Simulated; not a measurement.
# λ, α²F and ρ(T) of BaBAu in the AlB2 type

How good a conductor is BaBAu in the AlB2 type when only phonons scatter, and how much computing does the answer need?

Calculated with an electronic-structure code; DFT PBE, scalar-relativistic, plane waves, PAW; PAW set soft_1.

The structure was built from a prototype and need not be the compound's stable phase.

### 1. The structure

It takes space group P-6m2 (No. 187, hexagonal). The conventional cell has a = 4.578 Å, b = 4.578 Å, c = 4.807 Å, α = 90.00°, β = 90.00°, γ = 120.00°. Ba has 6 Au at 3.57 Å and 6 B at 3.57 Å nearest. Nearest to B lie 3 Au at 2.64 Å and 6 Ba at 3.57 Å. Au has 3 B at 2.64 Å and 6 Ba at 3.57 Å nearest. Farther neighbours are not listed.

### 2. Rough relaxation

Large forces or a large pressure at the start call for a first relaxation with loose thresholds.

input.yaml

```yaml
crystal:
  lattice:
    - [4.57775, 0.0, 0.0]
    - [-2.28888, 3.96445, 0.0]
    - [0.0, 0.0, 4.80664]
  atoms:
    - { symbol: Ba, position: [0.0, 0.0, 0.0] }
    - { symbol: B, position: [0.33333333, 0.66666667, 0.5] }
    - { symbol: Au, position: [0.66666667, 0.33333333, 0.5] }
kpoints:
  mp_grid: { grid: [6, 6, 4] }
hamiltonian:
  xc: pbe
  pseudopotentials: { kind: paw, paw: { folder: soft_1 } }
scf:
  occupations: { method: gaussian, width: 0.1 }
output:
  forces: true
  stress: true
  eigenvalues: true
relax:
  adjacent_minimum: "off"
  f_tol: 0.05
  max_steps: 80
  cell: { stress_tol: 0.5 }
```

Command:

```
dft run input.yaml --threads 4 --pin off --max-ram 12288MiB --backend cpu --events-out ev --progress --plain --runs-dir out
```

Numbers of over 12 decimals in the logs are rounded to 6 here.

What it wrote:

```text
The last accepted step is kept in <dir> (removed where the run ends without a failure and the disk answers)
Engine: dft, aarch64-unknown-linux-gnu
Pseudopotentials: kind: paw
Pseudopotential: Ba, paw, valence charge 10, recommended cutoff 420 eV (normal), soft_1/Ba.paw
Pseudopotential: B, paw, valence charge 3, recommended cutoff 420 eV (normal), soft_1/B.paw
Pseudopotential: Au, paw, valence charge 19, recommended cutoff 420 eV (normal), soft_1/Au.paw
Functional definition: PBE
  parameter kappa = 0.804
  parameter beta = 0.066725
  exchange = pbe_x(kappa = kappa, mu = beta*pi^2/3)
  correlation = pbe_c(beta = beta)
Crystal: 3 atoms, lattice volume = 87.232 Å³
Basis set: ecut = 420 eV, 1715 PW (Γ), exchange–correlation on 64×64×72 points (8 copies of the dense FFT grid, shifted against one another)
Bands: 20, of which v1, the nominal top of the filled ones, is band 16 counted from 1 (15 counted from 0)
Symmetry: 12 space group operations
Space group: P-6m2 (ITA 187), of the structure as read, at distance tolerance 4.4e-5 Å
k-points: 21 of 144 (time reversal used)
Non-local potential: Ba, projectors of the file, l = 0: 3, l = 1: 2, l = 2: 2, l = 3: 2
Non-local potential: B, projectors of the file, l = 0: 2, l = 1: 2, l = 2: 1
Non-local potential: Au, projectors of the file, l = 0: 3, l = 1: 2, l = 2: 2, l = 3: 1
PAW form: soft (Blöchl's): semilocal exchange-correlation on the pseudo side does not see the compensation charge
PAW one-centre angular grid: Ba, 194 points (default); XC on 64 Gauss nodes
PAW one-centre angular grid: B, 110 points (default); XC on 64 Gauss nodes
PAW one-centre angular grid: Au, 590 points (default); XC on 64 Gauss nodes
Initial density: superposition of atomic densities (chi_scale 0.1, normalization cell, long waves kept (reshape's long-wave potential 0.00 eV rms))
Initial wavefunctions: pseudopotential atomic-orbital guess
Functional: x = pbe(κ = 0.804, μ = 0.219515), c = pbe(β = 0.066725)
SCF iter   1: F=—  HF=-19267.591894 eV  |F-HF|=—  |Δ(HF+E_count)|=         —  Δρ=2.48e-1  dr2=1.19e2  ethr=3.10e-3  ⟨swp⟩=9.1  Hψ=2713  notcnv=0
preconditioner: auto → Kerker (q_TF=auto, 2.308 Å⁻¹)  [metal: Δε(μ)=0.034 eV  Ē_g=7.402 eV  σ=0.100 eV  W_gap=0.18  n_scr=20 (ndim 8)  ℏωp=18.6 eV  f_vac=0.000  D(μ)=7.58/eV (n_scr^D=84)]
SCF iter   2: F=—  HF=-19258.562810 eV  |F-HF|=—  |Δ(HF+E_count)|=    9.03e0  Δρ=9.79e-2  dr2=1.90e1  ethr=3.10e-3  ⟨swp⟩=3.8  Hψ=1229  notcnv=0  defer=1
SCF iter   3: F=—  HF=-19256.334550 eV  |F-HF|=—  |Δ(HF+E_count)|=    2.23e0  Δρ=3.26e-2  dr2=2.60e0  ethr=3.10e-3  ⟨swp⟩=3.0  Hψ=897  notcnv=0  defer=3
SCF iter   4: F=—  HF=-19255.840281 eV  |F-HF|=—  |Δ(HF+E_count)|=   4.94e-1  Δρ=9.76e-3  dr2=2.74e-1  ethr=3.10e-3  ⟨swp⟩=3.1  Hψ=856  notcnv=0  defer=3
SCF iter   5: F=—  HF=-19255.782696 eV  |F-HF|=—  |Δ(HF+E_count)|=   5.76e-2  Δρ=4.08e-3  dr2=4.96e-2  ethr=8.57e-4  ⟨swp⟩=2.8  Hψ=555  notcnv=0  defer=3
SCF iter   6: F=—  HF=-19255.772603 eV  |F-HF|=—  |Δ(HF+E_count)|=   1.01e-2  Δρ=1.02e-3  dr2=3.11e-3  ethr=1.55e-4  ⟨swp⟩=2.6  Hψ=788  notcnv=0  defer=3
SCF iter   7: F=—  HF=-19255.772222 eV  |F-HF|=—  |Δ(HF+E_count)|=   3.80e-4  Δρ=2.57e-4  dr2=2.08e-4  ethr=9.73e-6  ⟨swp⟩=2.1  Hψ=569  notcnv=0  defer=3
SCF iter   8: F=—  HF=-19255.772202 eV  |F-HF|=—  |Δ(HF+E_count)|=   2.04e-5  Δρ=1.05e-4  dr2=2.78e-5  ethr=6.52e-7  ⟨swp⟩=2.3  Hψ=581  notcnv=0  defer=3
SCF iter   9: F=—  HF=-19255.772186 eV  |F-HF|=—  |Δ(HF+E_count)|=   1.59e-5  Δρ=6.88e-5  dr2=1.17e-5  ethr=8.70e-8  ⟨swp⟩=1.0  Hψ=418  notcnv=0  defer=3
SCF iter  10: F=—  HF=-19255.772184 eV  |F-HF|=—  |Δ(HF+E_count)|=   2.55e-6  Δρ=1.06e-5  dr2=2.22e-7  ethr=3.66e-8  ⟨swp⟩=2.0  Hψ=556  notcnv=0  defer=3
SCF iter  11: F=-19255.772184 eV  HF=-19255.772184 eV  |F-HF|=4.55e-10  |Δ(HF+E_count)|=   1.91e-8  Δρ=2.14e-6  dr2=9.07e-9  ethr=3.13e-10  ⟨swp⟩=9.1  Hψ=2326  notcnv=0
SCF 1 converged in 11 iterations: F = -19255.772184 eV  dr2 = 9.07e-9
  greatest PAW one-centre occupation: 1.000 electrons in one spin orbital (limit 2), on the Au atom at site 2 (counted from 0), in its partial waves of l = 0
relax step   1: F+E_penalty+E_count = -19255.77218361 eV  Δ(F+E_penalty+E_count) = +0.000e0 eV  max|allowed force component| = 1.465e-16 eV/Å  Δτ_max = 0.0000 Å  P = -8.188 GPa  Ω = 87.232 Å³  (11 SCF iters, dr2 threshold 1.00e-7 eV, accepted)
Crystal: 3 atoms, lattice volume = 76.216 Å³
Basis set: ecut = 420 eV, 1533 PW (Γ), exchange–correlation on 64×64×72 points (8 copies of the dense FFT grid, shifted against one another)
Initial density: handed on by an earlier stage of this run
Initial wavefunctions: those handed on with the density
iter 1 solved again at ethr=2.87e-3 eV; its pass at ethr=3.10e-3 eV (dr2=9.17e-1 eV) is discarded
SCF iter   1: F=—  HF=-19256.457099 eV  |F-HF|=—  |Δ(HF+E_count)|=         —  Δρ=2.35e-2  dr2=9.16e-1  ethr=2.87e-3  ⟨swp⟩=1.0  Hψ=2914  notcnv=0
preconditioner: auto → Kerker (q_TF=auto, 2.361 Å⁻¹)  [metal: Δε(μ)=0.121 eV  Ē_g=8.479 eV  σ=0.100 eV  W_gap=0.47  n_scr=20 (ndim 8)  ℏωp=20.0 eV  f_vac=0.000  D(μ)=2.80/eV (n_scr^D=20)]
SCF iter   2: F=—  HF=-19256.279481 eV  |F-HF|=—  |Δ(HF+E_count)|=   1.78e-1  Δρ=6.66e-3  dr2=5.37e-2  ethr=2.86e-3  ⟨swp⟩=2.0  Hψ=641  notcnv=0
SCF iter   3: F=—  HF=-19256.268576 eV  |F-HF|=—  |Δ(HF+E_count)|=   1.09e-2  Δρ=3.67e-3  dr2=1.83e-2  ethr=1.68e-4  ⟨swp⟩=1.0  Hψ=589  notcnv=0
SCF iter   4: F=—  HF=-19256.263133 eV  |F-HF|=—  |Δ(HF+E_count)|=   5.44e-3  Δρ=7.22e-4  dr2=6.42e-4  ethr=5.72e-5  ⟨swp⟩=2.5  Hψ=671  notcnv=0
SCF iter   5: F=—  HF=-19256.263048 eV  |F-HF|=—  |Δ(HF+E_count)|=   8.55e-5  Δρ=1.98e-4  dr2=3.36e-5  ethr=2.01e-6  ⟨swp⟩=2.1  Hψ=636  notcnv=0
SCF iter   6: F=—  HF=-19256.263055 eV  |F-HF|=—  |Δ(HF+E_count)|=   7.37e-6  Δρ=4.31e-5  dr2=1.72e-6  ethr=1.05e-7  ⟨swp⟩=2.0  Hψ=642  notcnv=0
SCF iter   7: F=-19256.263056 eV  HF=-19256.263056 eV  |F-HF|=1.95e-8  |Δ(HF+E_count)|=   1.02e-6  Δρ=1.48e-5  dr2=2.75e-7  ethr=9.37e-10  ⟨swp⟩=7.2  Hψ=2041  notcnv=0
SCF 2 converged in 7 iterations: F = -19256.263056 eV  dr2 = 2.75e-7
relax step   2: F+E_penalty+E_count = -19256.26305603 eV  Δ(F+E_penalty+E_count) = -4.909e-1 eV  max|allowed force component| = 4.703e-17 eV/Å  Δτ_max = 0.0000 Å  P = -5.115 GPa  Ω = 76.216 Å³  energy of the carried Pulay correction = +2.165e-3 eV  (7 SCF iters, dr2 threshold 3.00e-7 eV, accepted)
Crystal: 3 atoms, lattice volume = 68.009 Å³
Basis set: ecut = 420 eV, 1299 PW (Γ), exchange–correlation on 64×64×72 points (8 copies of the dense FFT grid, shifted against one another)
iter 1 solved again at ethr=2.63e-3 eV; its pass at ethr=3.10e-3 eV (dr2=8.41e-1 eV) is discarded
SCF iter   1: F=—  HF=-19256.678275 eV  |F-HF|=—  |Δ(HF+E_count)|=         —  Δρ=2.45e-2  dr2=8.39e-1  ethr=2.63e-3  ⟨swp⟩=1.0  Hψ=2924  notcnv=0
preconditioner: auto → Kerker (q_TF=auto, 2.406 Å⁻¹)  [metal: Δε(μ)=0.068 eV  Ē_g=8.881 eV  σ=0.100 eV  W_gap=0.35  n_scr=20 (ndim 8)  ℏωp=21.1 eV  f_vac=0.000  D(μ)=2.00/eV (n_scr^D=20)]
SCF iter   2: F=—  HF=-19256.508293 eV  |F-HF|=—  |Δ(HF+E_count)|=   1.70e-1  Δρ=7.23e-3  dr2=6.25e-2  ethr=2.62e-3  ⟨swp⟩=2.0  Hψ=643  notcnv=0
preconditioner: auto → Resta (q_TF=auto, 2.406 Å⁻¹)  ε∞=6.4  [insulator: Δε(μ)=0.116 eV  Ē_g=9.080 eV  σ=0.100 eV  W_gap=0.55  n_scr=20 (ndim 8)  ℏωp=21.1 eV  f_vac=0.000  D(μ)=1.62/eV (n_scr^D=8)  ε∞_Penn≈6.4]
SCF iter   3: F=—  HF=-19256.493047 eV  |F-HF|=—  |Δ(HF+E_count)|=   1.52e-2  Δρ=3.45e-3  dr2=1.25e-2  ethr=1.95e-4  ⟨swp⟩=1.1  Hψ=590  notcnv=0
SCF iter   4: F=—  HF=-19256.489558 eV  |F-HF|=—  |Δ(HF+E_count)|=   3.49e-3  Δρ=5.77e-4  dr2=2.11e-4  ethr=3.92e-5  ⟨swp⟩=2.2  Hψ=629  notcnv=0  defer=1
SCF iter   5: F=—  HF=-19256.489547 eV  |F-HF|=—  |Δ(HF+E_count)|=   1.10e-5  Δρ=1.60e-4  dr2=1.91e-5  ethr=6.60e-7  ⟨swp⟩=2.2  Hψ=749  notcnv=0  defer=1
SCF iter   6: F=—  HF=-19256.489546 eV  |F-HF|=—  |Δ(HF+E_count)|=   8.06e-7  Δρ=4.42e-5  dr2=1.42e-6  ethr=5.96e-8  ⟨swp⟩=2.3  Hψ=602  notcnv=0  defer=1
SCF iter   7: F=-19256.489546 eV  HF=-19256.489546 eV  |F-HF|=4.34e-8  |Δ(HF+E_count)|=   3.04e-7  Δρ=1.13e-5  dr2=1.21e-7  ethr=9.37e-10  ⟨swp⟩=7.2  Hψ=2126  notcnv=0
SCF 3 converged in 7 iterations: F = -19256.489546 eV  dr2 = 1.21e-7
relax step   3: F+E_penalty+E_count = -19256.48954631 eV  Δ(F+E_penalty+E_count) = -2.265e-1 eV  max|allowed force component| = 1.951e-16 eV/Å  Δτ_max = 0.0000 Å  P = -0.429 GPa  Ω = 68.009 Å³  energy of the carried Pulay correction = +4.007e-3 eV  (7 SCF iters, dr2 threshold 3.00e-7 eV, accepted)
[...]
relax step   4: F+E_penalty+E_count = -19256.62014779 eV  Δ(F+E_penalty+E_count) = -1.306e-1 eV  max|allowed force component| = 1.906e-16 eV/Å  Δτ_max = 0.0000 Å  P = +3.679 GPa  Ω = 64.033 Å³  energy of the carried Pulay correction = +5.043e-3 eV  (7 SCF iters, dr2 threshold 3.00e-7 eV, accepted)
[...]
relax step   5: F+E_penalty+E_count = -19256.66372497 eV  Δ(F+E_penalty+E_count) = -4.358e-2 eV  max|allowed force component| = 9.618e-17 eV/Å  Δτ_max = 0.0000 Å  P = +1.037 GPa  Ω = 66.294 Å³  energy of the carried Pulay correction = +4.535e-3 eV  (6 SCF iters, dr2 threshold 3.00e-7 eV, accepted)
[...]
relax step   6: F+E_penalty+E_count = -19256.66668883 eV  Δ(F+E_penalty+E_count) = -2.964e-3 eV  max|allowed force component| = 1.137e-16 eV/Å  Δτ_max = 0.0000 Å  P = +0.093 GPa  Ω = 67.196 Å³  energy of the carried Pulay correction = +4.328e-3 eV  (5 SCF iters, dr2 threshold 3.00e-7 eV, accepted)
Basis set: ecut = 420 eV, 1325 PW (Γ), exchange–correlation on 54×54×72 points (8 copies of the dense FFT grid, shifted against one another)
Initial wavefunctions: pseudopotential atomic-orbital guess (no wavefunctions were taken with the density)
iter 1 solved again at ethr=4.95e-7 eV; its pass at ethr=3.10e-3 eV (dr2=1.59e-4 eV) is discarded
SCF iter   1: F=—  HF=-19256.664130 eV  |F-HF|=—  |Δ(HF+E_count)|=         —  Δρ=3.68e-4  dr2=8.29e-6  ethr=4.95e-7  ⟨swp⟩=3.0  Hψ=3305  notcnv=0
preconditioner: auto → Kerker (q_TF=auto, 2.411 Å⁻¹)  [metal: Δε(μ)=0.083 eV  Ē_g=9.207 eV  σ=0.100 eV  W_gap=0.43  n_scr=20 (ndim 8)  ℏωp=21.2 eV  f_vac=0.000  D(μ)=1.54/eV (n_scr^D=8)]
SCF iter   2: F=—  HF=-19256.664548 eV  |F-HF|=—  |Δ(HF+E_count)|=   4.18e-4  Δρ=1.88e-4  dr2=1.99e-6  ethr=2.59e-8  ⟨swp⟩=2.7  Hψ=709  notcnv=0
SCF iter   3: F=—  HF=-19256.664677 eV  |F-HF|=—  |Δ(HF+E_count)|=   1.29e-4  Δρ=3.02e-5  dr2=1.09e-7  ethr=6.23e-9  ⟨swp⟩=2.0  Hψ=646  notcnv=0
SCF iter   4: F=—  HF=-19256.664679 eV  |F-HF|=—  |Δ(HF+E_count)|=   2.68e-6  Δρ=3.83e-6  dr2=1.17e-8  ethr=3.39e-10  ⟨swp⟩=2.3  Hψ=745  notcnv=0
SCF iter   5: F=-19256.664679 eV  HF=-19256.664679 eV  |F-HF|=8.73e-11  |Δ(HF+E_count)|=   6.62e-9  Δρ=1.51e-6  dr2=2.94e-9  ethr=9.37e-12  ⟨swp⟩=5.1  Hψ=1770  notcnv=0
SCF 7 converged in 5 iterations: F = -19256.664679 eV  dr2 = 2.94e-9
relax step   7: F+E_penalty+E_count = -19256.66467948 eV  Δ(F+E_penalty+E_count) = +2.009e-3 eV  max|allowed force component| = 1.847e-16 eV/Å  Δτ_max = 0.0000 Å  P = +0.084 GPa  Ω = 67.196 Å³  stress off target by 9.27e-2 GPa  SCF on the basis re-selected at this cell (its energy is not comparable with the rows above)  (5 SCF iters)
basis re-selected at this cell: Δ(F+E_penalty+E_count) = +2.009e-3 eV, ΔP = -0.009 GPa vs the last step (what re-selecting the basis moved, of the pressure what is left beyond the Pulay correction that the steps carried, after the strain that the cell walked since its last selection, with what the two solves' SCF thresholds leave and, on support functions, any second-order correction that the steps lacked; it is no measure of the basis error at this ecutwfc). The dense FFT grid was sized anew with the basis: this SCF ran on 27×27×36 points, the steps before it on 32×32×36, so part of this shift can come from that change (see relax.cell in the input reference). [rest of the remark cut]
SCF converged after 5 iterations
Free energy (F): -19256.664679 eV
Harris-Foulkes:  -19256.664679 eV  (|F-HF|=8.73e-11)
Internal energy: -19256.656964 eV  (E = F + TS)
E sigma→0 (E₀):  -19256.660822 eV
Entropy (-TS):   -0.007716 eV (-2.572 meV/atom)
Fermi energy:    12.056914 eV
--- Per-component energies (eV) ---
  E_band       = -380.961988
  E_kinetic    = 778.560819
  E_local      = -3150.495158  (includes V_loc(G=0)·N_el)
  E_nonlocal   = 197.791125
  E_hartree    = 1328.912632
  E_xc         = -445.098671
  E_vxc        = -426.740694  (∫ρ·V_xc dr)
  E_paw        = -15002.987106  (= ΣΔE_a)
  E_vpaw       = -437.905267  (= ΣTr[D̂ρ^β])
  E_aug_tail   = 0.001600  (compensation charges beyond the density's cutoff)
  E_ewald      = -2963.342205
  E_smearing   = -0.007716  (= −TS)
  E_closure    = 0.000000  (closes the sum)
  Σ components = -19256.664679   (vs F -19256.664679, Δ=0.00e0)
--- Forces (eV/Å), atoms counted from 1 ---
  atom   1  Ba    -0.00000000     0.00000000     0.00000000
  atom   2  B      0.00000000    -0.00000000     0.00000000
  atom   3  Au     0.00000000     0.00000000     0.00000000
  max |Σ_I F_I| component: 3.34e-16 eV/Å
--- Stress (GPa, compression-positive) ---
        0.092727       0.000000      -0.000000
        0.000000       0.092727       0.000000
       -0.000000       0.000000       0.066550
  P = ⅓ Tr σ = 0.0840 GPa (0.840 kbar)
--- Band table (eV; the first three rows and the last of 21) ---
  k-point 0: bands = [... 12 lower, 7.3469, 7.3469, 11.5937, 12.5607, 13.8284, 13.8284, 15.4642, 16.7509]
  k-point 1: bands = [... 12 lower, 7.3555, 7.3555, 10.3089, 13.2590, 14.1587, 14.1587, 15.6713, 16.1672]
  k-point 2: bands = [... 12 lower, 7.3598, 7.6959, 9.1567, 13.6338, 15.0263, 15.0263, 15.1672, 15.1672]
  k-point 20: bands = [... 12 lower, 7.1312, 7.4233, 9.1225, 10.6917, 12.4202, 13.2027, 16.6202, 17.0293]
--- Relaxed structure (6 steps of the walk, 6 accepted, 1 SCFs on fresh bases) ---
  F+E_penalty+E_count = -19256.66467948 eV   max|allowed force component| = 1.847e-16 eV/Å   (the final SCF, on the basis selected at the relaxed cell)
  cell:  # Å, volume = 67.1958 Å³
    - [3.928063, 2.4770549140268976e-6, 0.0]
    - [-1.964034, 3.401801, 0.0]
    - [0.0, 0.0, 5.028686]
  atoms:
    - { symbol: Ba, position: [0, 0, 0.0] }
    - { symbol: B, position: [0.333333, 0.666667, 0.5] }
    - { symbol: Au, position: [0.666667, 0.333333, 0.5] }
```

Wall time 8 s (4 threads of Arm Neoverse V2, shared host); peak memory 0.42 GiB; 29 s of CPU time.

Relaxation path:

```csv
step,energy less that of the first step (eV),largest force component (eV/Å),pressure (GPa),volume (Å³)
1,0.0000,0.0000,-8.19,87.23
2,-0.4909,0.0000,-5.11,76.22
3,-0.7174,0.0000,-0.43,68.01
4,-0.8480,0.0000,3.68,64.03
5,-0.8915,0.0000,1.04,66.29
6,-0.8945,0.0000,0.09,67.20
7*,-0.8925,0.0000,0.08,67.20
```

Relaxation steps marked * repeat the geometry before them on a plane-wave basis chosen anew for their cell, so energy and pressure can jump there.

Forces are held to the 12 operations that the run works with; a distortion that breaks them can't arise in this run.

```csv
cell as run,before,after,change
a (Å),4.578,3.928,-14.2 %
b (Å),4.578,3.928,-14.2 %
c (Å),4.807,5.029,+4.6 %
volume (Å³/atom),29.08,22.40,-23.0 %
```

The relaxed structure:

```cif
data_structure
_symmetry_space_group_name_H-M 'P 1'
_symmetry_Int_Tables_number 1
_cell_length_a 3.9281
_cell_length_b 3.9281
_cell_length_c 5.0287
_cell_angle_alpha 90.000
_cell_angle_beta 90.000
_cell_angle_gamma 120.000
_cell_volume 67.20
loop_
_atom_site_label
_atom_site_type_symbol
_atom_site_fract_x
_atom_site_fract_y
_atom_site_fract_z
_atom_site_occupancy
Ba1 Ba 0.00000 0.00000 0.00000 1
B2 B 0.33333 0.66667 0.50000 1
Au3 Au 0.66667 0.33333 0.50000 1
```

Numbers from this step:

* pressure: 0.08400 GPa
* volume per atom: 22.40 Å³/atom
* metallic on mesh: yes
* gap on the k-mesh: 0 eV

The largest force is now zero by symmetry and the largest stress component 0.093 GPa.

### 3. Relaxing cell and atoms

The structure is brought to rest under this functional.

input.yaml, the sections that differ from step 2:

```yaml
crystal:
  lattice:
    - [3.9280630479, 2.4771e-06, 0.0]
    - [-1.9640336692, 3.4018011487, 0.0]
    - [0.0, 0.0, 5.0286855088]
  atoms:
    - { symbol: Ba, position: [0.0, 0.0, 0.0] }
    - { symbol: B, position: [0.3333333333, 0.6666666667, 0.5] }
    - { symbol: Au, position: [0.6666666667, 0.3333333333, 0.5] }
kpoints:
  mp_grid: { grid: [9, 9, 6] }
relax:
  adjacent_minimum: "off"
  f_tol: 0.005
  max_steps: 80
  cell: { stress_tol: 0.05 }
# hamiltonian, scf, output: as in step 2
```

What it wrote:

```text
[the first part of the log is left out]
  E_vxc        = -426.658606  (∫ρ·V_xc dr)
  E_paw        = -15002.987886  (= ΣΔE_a)
  E_vpaw       = -437.909144  (= ΣTr[D̂ρ^β])
  E_aug_tail   = 0.001602  (compensation charges beyond the density's cutoff)
  E_ewald      = -2960.720517
  E_smearing   = -0.014217  (= −TS)
  E_closure    = -0.000000  (closes the sum)
  Σ components = -19256.606800   (vs F -19256.606800, Δ=0.00e0)
[...]
--- Stress (GPa, compression-positive) ---
        0.023303      -0.000000      -0.000000
       -0.000000       0.023303       0.000000
       -0.000000       0.000000      -0.034349
  P = ⅓ Tr σ = 0.0041 GPa (0.041 kbar)
--- Band table (eV; the first three rows and the last of 48) ---
[...]
--- Relaxed structure (3 steps of the walk, 3 accepted, 1 SCFs on fresh bases) ---
[...]
cell:  # Å, volume = 67.3857 Å³
    - [3.932658, 2.480008161803832e-6, 0.0]
    - [-1.966331, 3.405780, 0.0]
    - [0.0, 0.0, 5.031121]
  atoms:
    - { symbol: Ba, position: [0, 0, 0.0] }
    - { symbol: B, position: [0.333333, 0.666667, 0.500000] }
    - { symbol: Au, position: [0.666667, 0.333333, 0.500000] }
```

Wall time 6.9 s (4 threads); peak memory 0.44 GiB; 26 s of CPU time.

Step by step:

```csv
step,energy less that of the first step (eV),largest force component (eV/Å),pressure (GPa),volume (Å³)
1,0.0000,0.0000,0.18,67.20
2,0.0000,0.0000,-0.04,67.43
3,-0.0001,0.0000,0.00,67.39
4,-0.0001,0.0000,0.00,67.39
```

The log counts 1 steps on a newly chosen plane-wave basis, not all of them marked here; energy and pressure can jump at such steps.

```csv
"conventional cell, symmetrised",before,after,change
a (Å),3.928,3.933,+0.1 %
b (Å),3.928,3.933,+0.1 %
c (Å),5.029,5.031,+0.0 %
volume (Å³/atom),22.40,22.46,+0.3 %
```

The relaxed structure:

```xyz
3
Lattice="3.9327 0.0000 0.0000 -1.9663 3.4058 0.0000 0.0000 0.0000 5.0311" Properties=species:S:1:pos:R:3 pbc="T T T"
Ba    0.0000    0.0000    0.0000
B     0.0000    2.2705    2.5156
Au    1.9663    1.1353    2.5156
```

This step gave:

| Quantity | Value |
| --- | --- |
| pressure | 0.004085 GPa |
| volume per atom | 22.46 Å³/atom |

The largest force is now zero by symmetry and the largest stress component 0.034 GPa.

(Part 1 of 4 ends here.)

[Logs are printed without paths, hosts, clocks, repeated set-up lines and the standing remarks that a program may print on its own settings, such as how far it seeks lower states.]

[Hosts, paths, dates, database ids (printed as entryN), source tags and the programs' standing remarks are cut or masked in the printed files.]
